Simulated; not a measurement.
# WC (Qusongite, P-6m2): a volume series of phonon spectra, part 3 of 4

Wanted: mode Grüneisen parameters of WC (Qusongite) and a free-energy fit over volumes.

DFT PBEsol, scalar-relativistic, plane waves, PAW; PAW set soft_1.

So far. Step 9 (Phonons, V/V0 0.985): No mode is imaginary beyond numerical noise at the solved wavevectors. The highest zone-centre mode (no LO–TO term) moved by +2.4 % for a volume change of -1.5 %.

**10. A cell at another volume, V/V0 1.03**

Each volume of the series is relaxed in shape and positions, since modes respond to internal strain as well.

The cell differs from the one that the last finished run ended in (a 2.883 → 2.927 Å, b 2.883 → 2.927 Å, c 2.816 → 2.856 Å).

input.yaml

```yaml
crystal:
  lattice:
    - [2.9272963843, 0.0, 0.0]
    - [-1.4636481922, 2.5351130332, 0.0]
    - [0.0, 0.0, 2.8560994971]
  atoms:
    - { symbol: W, position: [0.0, 0.0, 0.0] }
    - { symbol: C, position: [0.6666666667, 0.3333333333, 0.5] }
kpoints:
  mp_grid: { grid: [18, 18, 16] }
hamiltonian:
  xc: pbesol
  pseudopotentials: { kind: paw, paw: { folder: soft_1 }, xc_functional: pbe }
scf:
  occupations: { method: methfessel_paxton, width: 0.2 }
  lower_state_search: "off"
output:
  forces: true
  stress: true
  eigenvalues: true
relax:
  adjacent_minimum: "off"
  f_tol: 0.001
  max_steps: 60
  cell: { stress_tol: 0.01, fix: [volume] }
```

Started as:

```sh
$ dft run input.yaml --threads 18 --pin off --max-ram 92160MiB --backend cuda --events-out ev --progress --plain --runs-dir out --max-vram 78GiB
```

Numbers of over 12 decimals in the logs are rounded to 6 here.

What it wrote:

```text
[...]
Crystal: 2 atoms, lattice volume = 21.195 Å³
Basis set: ecut = 420 eV, 405 PW (Γ), exchange–correlation on 40×40×40 points (8 copies of the dense FFT grid, shifted against one another)
Bands: 13, of which v1, the nominal top of the filled ones, is band 9 counted from 1 (8 counted from 0)
Symmetry: 12 space group operations
[...]
k-point 332: bands = [... 5 lower, 12.7376, 14.4813, 18.2125, 19.1708, 24.0850, 25.9805, 27.2068, 28.6703]
--- Relaxed structure (3 steps of the walk, 2 accepted, 1 SCFs on fresh bases) ---
[...]
cell:  # Å, volume = 21.1952 Å³
    - [2.929888, 2.889304716790921e-11, 0.0]
    - [-1.464944, 2.537357, 0.0]
    - [0.0, 0.0, 2.851049]
  atoms:
    - { symbol: W, position: [-3.700743415524895e-17, 0.0, 0.0] }
    - { symbol: C, position: [0.666667, 0.333333, 0.5] }
[key lines of the parts left out:]
SCF converged after 4 iterations
Free energy (F): -10504.724124 eV
Fermi energy:    19.797313 eV
P = ⅓ Tr σ = -11.2860 GPa (-112.860 kbar)
```

Wall time 4.6 s (1 × NVIDIA GB200 with 18 threads of Arm Neoverse V2, shared host); peak memory 1.1 GiB.

Relaxation path:

| step | energy less that of the first step (eV) | largest force component (eV/Å) | pressure (GPa) | volume (Å³) |
| --- | --- | --- | --- | --- |
| 1 | 0.0000 | 0.0000 | -11.40 | 21.20 |
| 2 | 0.0008 | 0.0000 | -11.04 | 21.20 |
| 3 | -0.0002 | 0.0000 | -11.29 | 21.20 |
| 4* | -0.0002 | 0.0000 | -11.29 | 21.20 |

Relaxation steps marked * repeat the geometry before them on a plane-wave basis chosen anew for their cell, so energy and pressure can jump there. Relaxation step 2 was tried and not accepted.

Forces are held to the 12 operations that the run works with; a distortion that breaks them can't arise in this run.

| conventional cell, symmetrised | before | after | change |
| --- | --- | --- | --- |
| a (Å) | 2.927 | 2.930 | +0.1 % |
| b (Å) | 2.927 | 2.930 | +0.1 % |
| c (Å) | 2.856 | 2.851 | -0.2 % |
| volume (Å³/atom) | 10.60 | 10.60 | +0.0 % |

Final coordinates:

```cif
data_structure
_symmetry_space_group_name_H-M 'P 1'
_symmetry_Int_Tables_number 1
_cell_length_a 2.9299
_cell_length_b 2.9299
_cell_length_c 2.8510
_cell_angle_alpha 90.000
_cell_angle_beta 90.000
_cell_angle_gamma 120.000
_cell_volume 21.20
loop_
_atom_site_label
_atom_site_type_symbol
_atom_site_fract_x
_atom_site_fract_y
_atom_site_fract_z
_atom_site_occupancy
W1 W 0.00000 0.00000 0.00000 1
C2 C 0.66667 0.33333 0.50000 1
```

**11. Lattice dynamics at this volume, V/V0 1.03**

Phonons at this volume give one point of F(V, T); meshes stay fixed along the series.

input.yaml, the sections that differ from step 10:

```yaml
crystal:
  lattice:
    - [2.9298880414, 0.0, 0.0]
    - [-1.4649440207, 2.5373574741, 0.0]
    - [0.0, 0.0, 2.8510489581]
  atoms:
    - { symbol: W, position: [0.0, 0.0, 0.0] }
    - { symbol: C, position: [0.6666666667, 0.3333333333, 0.5] }
output:
  eigenvalues: true
phonons:
  method: dfpt
  qmesh: [3, 3, 4]
  temperatures: { t_max: 1000, t_step: 50 }
  qpath:
    path:
      - [[0.0, 0.0, 0.0], [0.5, 0.0, 0.0], [0.33333333, 0.33333333, 0.0], [0.0, 0.0, 0.0], [0.0, 0.0, 0.5], [0.5, 0.0, 0.5], [0.33333333, 0.33333333, 0.5], [0.0, 0.0, 0.5]]
      - [[0.5, 0.0, 0.5], [0.5, 0.0, 0.0]]
      - [[0.33333333, 0.33333333, 0.0], [0.33333333, 0.33333333, 0.5]]
    npoints: 10
# kpoints, hamiltonian, scf: as in step 10
# relax: removed
```

What it wrote:

```text
[...]
Crystal: 2 atoms, lattice volume = 21.195 Å³
Basis set: ecut = 420 eV, 405 PW (Γ), exchange–correlation on 40×40×40 points (8 copies of the dense FFT grid, shifted against one another)
Bands: 13, of which v1, the nominal top of the filled ones, is band 9 counted from 1 (8 counted from 0)
Symmetry: 12 space group operations
k-points: 333 of 5184 (time reversal used)
[...]
k-point 332: bands = [... 5 lower, 12.7376, 14.4813, 18.2125, 19.1708, 24.0850, 25.9805, 27.2068, 28.6703]
[...]
ASR residual: 8.052e-5 → 0.000e0 eV/Å²; symmetrization residual: 3.895e-10 eV/Å²
  ASR residual per site (eV/Å²): 8.05e-5 9.10e-6
  Γ frequencies (cm⁻¹): 0.00 0.00 0.00 553.14 587.71 587.71
--- Phonons (arbitrary-q DFPT): 9 irreducible q on the 3×3×4 mesh ---
[...]
interpolated dispersion: 93 rows × 6 modes
[...]
[key lines of the parts left out:]
SCF converged after 9 iterations
Free energy (F): -10504.724124 eV
Fermi energy:    19.797313 eV
```

It took 9.2 s on 1 × NVIDIA GB200 with 18 threads; peak memory 1.7 GiB.

No LO-TO term. Phonon branches along the path, in cm⁻¹:

| point | branch 1 | branch 2 | branch 3 | branch 4 | branch 5 | branch 6 |
| --- | --- | --- | --- | --- | --- | --- |
| Γ | 0 | 0 | 0 | 553 | 588 | 588 |
| halfway | 119 | 131 | 191 | 584 | 586 | 638 |
| M | 165 | 182 | 256 | 570 | 612 | 678 |
| halfway | 185 | 185 | 248 | 577 | 615 | 665 |
| K | 190 | 212 | 232 | 585 | 617 | 651 |
| halfway | 140 | 145 | 205 | 587 | 591 | 644 |
| Γ | 0 | 0 | 0 | 553 | 588 | 588 |
| halfway | 120 | 120 | 200 | 553 | 553 | 673 |
| A | 172 | 172 | 274 | 518 | 518 | 721 |
| halfway | 192 | 201 | 256 | 563 | 586 | 696 |
| L | 201 | 222 | 241 | 608 | 648 | 657 |
| halfway | 203 | 217 | 240 | 620 | 646 | 652 |
| H | 207 | 211 | 238 | 632 | 633 | 657 |
| halfway | 196 | 204 | 252 | 577 | 600 | 687 |
| A | 172 | 172 | 274 | 518 | 518 | 721 |
| jump to L | 201 | 222 | 241 | 608 | 648 | 657 |
| halfway | 184 | 216 | 239 | 587 | 604 | 682 |
| M | 165 | 182 | 256 | 570 | 612 | 678 |
| jump to K | 190 | 212 | 232 | 585 | 617 | 651 |
| halfway | 209 | 218 | 221 | 625 | 627 | 627 |
| H | 207 | 211 | 238 | 632 | 633 | 657 |

The phonon branches as a text plot (rows in cm⁻¹):

```
    706 |                      *******           ****
    676 |    *****                    **        *    ******
    646 |   *     ******      *        *********     *     ******
    616 |  *  ********* ***  *        * ********     ************
    586 |*********************       ***        **    **** *
    556 |**              **** **    **           **       *
    526 |                       ****               **
    496 |
    466 |
    436 |
    406 |
    376 |
    346 |
    316 |
    286 |                        **                 *
    255 |     ****              *  *******     *****    ***
    225 |    *    *****        *      **********     ***   ******
    195 |   *   ****** *            ***************  ************
    165 |  * *****    * *     * ****               **   ***
    135 |   **         ***   * *
    105 |  **           ***   *
     75 | *               *  *
     45 |**                 *
     15 |*                 **
         Γ     M   K       Γ     A      L   H      A|L   M|K    H
```

No mode is imaginary beyond numerical noise at the solved wavevectors. The highest zone-centre mode (no LO–TO term) moved by -4.6 % for a volume change of +3.0 %.

**12. A cell at another volume, V/V0 0.97**

Each volume of the series is relaxed in shape and positions, since modes respond to internal strain as well.

The cell differs from the one that the last finished run ended in (a 2.930 → 2.869 Å, b 2.930 → 2.869 Å, c 2.851 → 2.800 Å).

input.yaml, the sections that differ from step 11:

```yaml
crystal:
  lattice:
    - [2.869314807, 0.0, 0.0]
    - [-1.4346574035, 2.4848995143, 0.0]
    - [0.0, 0.0, 2.7995281316]
  atoms:
    - { symbol: W, position: [0.0, 0.0, 0.0] }
    - { symbol: C, position: [0.6666666667, 0.3333333333, 0.5] }
output:
  forces: true
  stress: true
  eigenvalues: true
relax:
  adjacent_minimum: "off"
  f_tol: 0.001
  max_steps: 60
  cell: { stress_tol: 0.01, fix: [volume] }
# kpoints, hamiltonian, scf: as in step 11
# phonons: removed
```

What it wrote:

```text
[...]
Crystal: 2 atoms, lattice volume = 19.961 Å³
Basis set: ecut = 420 eV, 405 PW (Γ), exchange–correlation on 40×40×40 points (8 copies of the dense FFT grid, shifted against one another)
Bands: 13, of which v1, the nominal top of the filled ones, is band 9 counted from 1 (8 counted from 0)
Symmetry: 12 space group operations
[...]
k-point 332: bands = [... 5 lower, 13.6486, 15.6814, 19.6585, 20.5424, 25.8754, 28.0836, 29.2570, 30.7440]
--- Relaxed structure (3 steps of the walk, 2 accepted, 1 SCFs on fresh bases) ---
[...]
cell:  # Å, volume = 19.9605 Å³
    - [2.866795, 0.0, 0]
    - [-1.433397, 2.482717, 0]
    - [0, 0.0, 2.804452]
  atoms:
    - { symbol: W, position: [-3.700743415524894e-17, 0, 0] }
    - { symbol: C, position: [0.666667, 0.333333, 0.500000] }
[key lines of the parts left out:]
SCF converged after 4 iterations
Free energy (F): -10504.721643 eV
Fermi energy:    21.232176 eV
P = ⅓ Tr σ = 13.2067 GPa (132.067 kbar)
```

Elapsed: 7.8 s, on 1 × NVIDIA GB200 with 18 threads; peak memory 0.98 GiB; 61 s of CPU time.

Relaxation path:

| step | energy less that of the first step (eV) | largest force component (eV/Å) | pressure (GPa) | volume (Å³) |
| --- | --- | --- | --- | --- |
| 1 | 0.0000 | 0.0000 | 13.33 | 19.96 |
| 2 | 0.0006 | 0.0000 | 13.00 | 19.96 |
| 3 | -0.0002 | 0.0000 | 13.21 | 19.96 |
| 4* | -0.0002 | 0.0000 | 13.21 | 19.96 |

Relaxation steps marked * repeat the geometry before them on a plane-wave basis chosen anew for their cell, so energy and pressure can jump there. Relaxation step 2 was tried and not accepted.

The run keeps the 12 symmetry operations that it works with, so distortions that break them were not tested.

| conventional cell, symmetrised | before | after | change |
| --- | --- | --- | --- |
| a (Å) | 2.869 | 2.867 | -0.1 % |
| b (Å) | 2.869 | 2.867 | -0.1 % |
| c (Å) | 2.800 | 2.804 | +0.2 % |
| volume (Å³/atom) | 9.98 | 9.98 | -0.0 % |

Final coordinates:

```xyz
2
Lattice="2.8668 0.0000 0.0000 -1.4334 2.4827 0.0000 0.0000 0.0000 2.8045" Properties=species:S:1:pos:R:3 pbc="T T T"
W     0.0000    0.0000    0.0000
C     1.4334    0.8276    1.4022
```

The cell shrank by 0.0 % in volume.

**13. Lattice dynamics at this volume, V/V0 0.97**

Phonons at this volume give one point of F(V, T); meshes stay fixed along the series.

input.yaml, the sections that differ from step 12:

```yaml
crystal:
  lattice:
    - [2.8667947965, 0.0, 0.0]
    - [-1.4333973983, 2.4827171212, 0.0]
    - [0.0, 0.0, 2.8044520564]
  atoms:
    - { symbol: W, position: [0.0, 0.0, 0.0] }
    - { symbol: C, position: [0.6666666667, 0.3333333333, 0.5] }
output:
  eigenvalues: true
phonons:
  method: dfpt
  qmesh: [3, 3, 4]
  temperatures: { t_max: 1000, t_step: 50 }
  qpath:
    path:
      - [[0.0, 0.0, 0.0], [0.5, 0.0, 0.0], [0.33333333, 0.33333333, 0.0], [0.0, 0.0, 0.0], [0.0, 0.0, 0.5], [0.5, 0.0, 0.5], [0.33333333, 0.33333333, 0.5], [0.0, 0.0, 0.5]]
      - [[0.5, 0.0, 0.5], [0.5, 0.0, 0.0]]
      - [[0.33333333, 0.33333333, 0.0], [0.33333333, 0.33333333, 0.5]]
    npoints: 10
# kpoints, hamiltonian, scf: as in step 12
# relax: removed
```

What it wrote:

```text
[...]
Crystal: 2 atoms, lattice volume = 19.961 Å³
Basis set: ecut = 420 eV, 405 PW (Γ), exchange–correlation on 40×40×40 points (8 copies of the dense FFT grid, shifted against one another)
Bands: 13, of which v1, the nominal top of the filled ones, is band 9 counted from 1 (8 counted from 0)
Symmetry: 12 space group operations
k-points: 333 of 5184 (time reversal used)
[...]
k-point 332: bands = [... 5 lower, 13.6486, 15.6814, 19.6585, 20.5424, 25.8754, 28.0836, 29.2570, 30.7440]
[...]
ASR residual: 1.218e-5 → 0.000e0 eV/Å²; symmetrization residual: 1.094e-9 eV/Å²
  ASR residual per site (eV/Å²): 1.22e-5 5.88e-6
  Γ frequencies (cm⁻¹): 0.00 0.00 0.00 632.60 646.70 646.70
--- Phonons (arbitrary-q DFPT): 9 irreducible q on the 3×3×4 mesh ---
[...]
interpolated dispersion: 93 rows × 6 modes
[...]
[key lines of the parts left out:]
SCF converged after 9 iterations
Free energy (F): -10504.721643 eV
Fermi energy:    21.232176 eV
```

The job ended after 12 s (1 × NVIDIA GB200 with 18 threads; peak memory 1.7 GiB; 49 s of CPU time).

No LO-TO term. The phonon branches at the labelled points (cm⁻¹):

| point | branch 1 | branch 2 | branch 3 | branch 4 | branch 5 | branch 6 |
| --- | --- | --- | --- | --- | --- | --- |
| Γ | 0 | 0 | 0 | 633 | 647 | 647 |
| halfway | 128 | 143 | 211 | 643 | 662 | 696 |
| M | 175 | 199 | 284 | 628 | 688 | 735 |
| halfway | 200 | 204 | 274 | 635 | 690 | 722 |
| K | 209 | 232 | 256 | 644 | 692 | 708 |
| halfway | 150 | 159 | 226 | 645 | 668 | 701 |
| Γ | 0 | 0 | 0 | 633 | 647 | 647 |
| halfway | 130 | 130 | 217 | 612 | 612 | 749 |
| A | 186 | 186 | 299 | 580 | 580 | 793 |
| halfway | 209 | 220 | 276 | 622 | 645 | 768 |
| L | 221 | 244 | 259 | 666 | 707 | 729 |
| halfway | 224 | 240 | 257 | 679 | 712 | 718 |
| H | 230 | 233 | 255 | 692 | 705 | 717 |
| halfway | 214 | 224 | 271 | 636 | 660 | 759 |
| A | 186 | 186 | 299 | 580 | 580 | 793 |
| jump to L | 221 | 244 | 259 | 666 | 707 | 729 |
| halfway | 200 | 232 | 265 | 645 | 671 | 746 |
| M | 175 | 199 | 284 | 628 | 688 | 735 |
| jump to K | 209 | 232 | 256 | 644 | 692 | 708 |
| halfway | 232 | 235 | 242 | 686 | 686 | 698 |
| H | 230 | 233 | 255 | 692 | 705 | 717 |

The phonon branches as a text plot (rows in cm⁻¹):

```
    777 |                      *******           ****
    744 |     ***                     ***      **    ******
    711 |   **   *******      *        *********     *     ******
    678 |  ***************   *        * ********     ************
    645 |*********************       ***        **    ******
    612 |                     **    **           ***
    579 |                       ****               **
    545 |
    512 |
    479 |
    446 |
    413 |
    380 |
    347 |
    314 |                                           *
    281 |     *****             *******         ****    ***
    248 |    *     ****        *      **********     ***   ******
    215 |   *   ****** *            ***************  *********  *
    182 |  * *****    * *     * ****               **   ***
    149 |   **         ***   * *
    116 |  **           ***   *
     83 | *              **  *
     50 |**                 *
     17 |*                 **
         Γ     M   K       Γ     A      L   H      A|L   M|K    H
```

No mode is imaginary beyond numerical noise at the solved wavevectors. The highest zone-centre mode (no LO–TO term) moved by +4.9 % for a volume change of -3.0 %.

**14. A cell at another volume, V/V0 1.05**

Each volume of the series is relaxed in shape and positions, since modes respond to internal strain as well.

The cell differs from the one that the last finished run ended in (a 2.867 → 2.946 Å, b 2.867 → 2.946 Å, c 2.804 → 2.874 Å).

input.yaml, the sections that differ from step 13:

```yaml
crystal:
  lattice:
    - [2.9461219588, 0.0, 0.0]
    - [-1.4730609794, 2.551416459, 0.0]
    - [0.0, 0.0, 2.8744672012]
  atoms:
    - { symbol: W, position: [0.0, 0.0, 0.0] }
    - { symbol: C, position: [0.6666666667, 0.3333333333, 0.5] }
output:
  forces: true
  stress: true
  eigenvalues: true
relax:
  adjacent_minimum: "off"
  f_tol: 0.001
  max_steps: 60
  cell: { stress_tol: 0.01, fix: [volume] }
# kpoints, hamiltonian, scf: as in step 13
# phonons: removed
```

What it wrote:

```text
[...]
Crystal: 2 atoms, lattice volume = 21.607 Å³
Basis set: ecut = 420 eV, 405 PW (Γ), exchange–correlation on 40×40×40 points (8 copies of the dense FFT grid, shifted against one another)
Bands: 13, of which v1, the nominal top of the filled ones, is band 9 counted from 1 (8 counted from 0)
Symmetry: 12 space group operations
[...]
k-point 332: bands = [... 5 lower, 12.4536, 14.1133, 17.7684, 18.7474, 23.5304, 25.3311, 26.5727, 28.0285]
--- Relaxed structure (3 steps of the walk, 2 accepted, 1 SCFs on fresh bases) ---
[...]
cell:  # Å, volume = 21.6067 Å³
    - [2.950470, 2.4102377486192645e-19, 0]
    - [-1.475235, 2.555182, 0]
    - [0, 0, 2.866001]
  atoms:
    - { symbol: W, position: [-3.700743415524894e-17, 0, 0] }
    - { symbol: C, position: [0.666667, 0.333333, 0.500000] }
[key lines of the parts left out:]
SCF converged after 4 iterations
Free energy (F): -10504.686514 eV
Fermi energy:    19.355003 eV
P = ⅓ Tr σ = -17.8800 GPa (-178.800 kbar)
```

Wall time 7.4 s (1 × NVIDIA GB200 with 18 threads); peak memory 1 GiB.

**15. Phonons, V/V0 1.05**

Phonons at this volume give one point of F(V, T); meshes stay fixed along the series.

input.yaml, the sections that differ from step 14:

```yaml
crystal:
  lattice:
    - [2.9504702624, 0.0, 0.0]
    - [-1.4752351312, 2.5551822003, 0.0]
    - [0.0, 0.0, 2.8660008589]
  atoms:
    - { symbol: W, position: [0.0, 0.0, 0.0] }
    - { symbol: C, position: [0.6666666667, 0.3333333333, 0.5] }
output:
  eigenvalues: true
phonons:
  method: dfpt
  qmesh: [3, 3, 4]
  temperatures: { t_max: 1000, t_step: 50 }
  qpath:
    path:
      - [[0.0, 0.0, 0.0], [0.5, 0.0, 0.0], [0.33333333, 0.33333333, 0.0], [0.0, 0.0, 0.0], [0.0, 0.0, 0.5], [0.5, 0.0, 0.5], [0.33333333, 0.33333333, 0.5], [0.0, 0.0, 0.5]]
      - [[0.5, 0.0, 0.5], [0.5, 0.0, 0.0]]
      - [[0.33333333, 0.33333333, 0.0], [0.33333333, 0.33333333, 0.5]]
    npoints: 10
# kpoints, hamiltonian, scf: as in step 14
# relax: removed
```

What it wrote:

```text
[...]
Crystal: 2 atoms, lattice volume = 21.607 Å³
Basis set: ecut = 420 eV, 405 PW (Γ), exchange–correlation on 40×40×40 points (8 copies of the dense FFT grid, shifted against one another)
Bands: 13, of which v1, the nominal top of the filled ones, is band 9 counted from 1 (8 counted from 0)
Symmetry: 12 space group operations
k-points: 333 of 5184 (time reversal used)
[...]
k-point 332: bands = [... 5 lower, 12.4536, 14.1133, 17.7684, 18.7474, 23.5304, 25.3311, 26.5727, 28.0285]
[...]
ASR residual: 1.014e-4 → 0.000e0 eV/Å²; symmetrization residual: 5.082e-10 eV/Å²
  ASR residual per site (eV/Å²): 1.01e-4 1.70e-5
  Γ frequencies (cm⁻¹): 0.00 0.00 0.00 527.66 569.55 569.55
--- Phonons (arbitrary-q DFPT): 9 irreducible q on the 3×3×4 mesh ---
[...]
interpolated dispersion: 93 rows × 6 modes
[...]
[key lines of the parts left out:]
SCF converged after 9 iterations
Free energy (F): -10504.686514 eV
Fermi energy:    19.355004 eV
```

Run time: 11 s. Hardware: 1 × NVIDIA GB200 with 18 threads; peak memory 1.8 GiB.

No LO-TO term. The phonon branches at the labelled points (cm⁻¹):

| point | branch 1 | branch 2 | branch 3 | branch 4 | branch 5 | branch 6 |
| --- | --- | --- | --- | --- | --- | --- |
| Γ | 0 | 0 | 0 | 528 | 570 | 570 |
| halfway | 117 | 127 | 185 | 560 | 567 | 620 |
| M | 161 | 176 | 247 | 552 | 588 | 661 |
| halfway | 179 | 180 | 239 | 559 | 591 | 647 |
| K | 184 | 206 | 225 | 567 | 594 | 633 |
| halfway | 136 | 141 | 199 | 567 | 569 | 626 |
| Γ | 0 | 0 | 0 | 528 | 570 | 570 |
| halfway | 116 | 116 | 194 | 534 | 534 | 648 |
| A | 167 | 167 | 267 | 498 | 498 | 699 |
| halfway | 186 | 195 | 250 | 545 | 566 | 674 |
| L | 195 | 215 | 236 | 590 | 630 | 634 |
| halfway | 196 | 210 | 234 | 601 | 623 | 634 |
| H | 199 | 205 | 233 | 610 | 613 | 639 |
| halfway | 190 | 198 | 246 | 558 | 581 | 664 |
| A | 167 | 167 | 267 | 498 | 498 | 699 |
| jump to L | 195 | 215 | 236 | 590 | 630 | 634 |
| halfway | 179 | 210 | 231 | 569 | 582 | 662 |
| M | 161 | 176 | 247 | 552 | 588 | 661 |
| jump to K | 184 | 206 | 225 | 567 | 594 | 633 |
| halfway | 202 | 212 | 214 | 602 | 608 | 609 |
| H | 199 | 205 | 233 | 610 | 613 | 639 |

The phonon branches as a text plot (rows in cm⁻¹):

```
    684 |                      *******           ****
    655 |    *****                    **        *    ******
    626 |   *     *******     *        *********     *     ******
    597 |  *  *********  **  *        * ********     **  ********
    568 |******  *************       ***        **    **** *
    539 |***   **        **** *     **           **       *
    510 |                      *****              ***
    480 |
    451 |
    422 |
    393 |
    364 |
    335 |
    306 |
    277 |                        ***                *
    247 |     ****              *   ******** ******* *  ***
    218 |    *    *****        *      **********     ***   ******
    189 |   *   ****** *            **************** ************
    160 |  * *****    * *     * ****               **   ***
    131 |   **         ***   * *
    102 |  *            ***   *
     73 | *               *  *
     44 |**                 *
     15 |*                 **
         Γ     M   K       Γ     A      L   H      A|L   M|K    H
```

No mode is imaginary beyond numerical noise at the solved wavevectors. The highest zone-centre mode (no LO–TO term) moved by -7.6 % for a volume change of +5.0 %.

[end of part 3 of 4]

[Logs are printed without paths, hosts, clocks, repeated set-up lines and the standing remarks that a program may print on its own settings, such as how far it seeks lower states.]

[Hosts, paths, dates, database ids (printed as entryN), source tags and the programs' standing remarks are cut or masked in the printed files.]

[A step with changed settings may run another functional than the one named; its input shows which.]

[Of the runs on displaced cells, only some may be shown.]
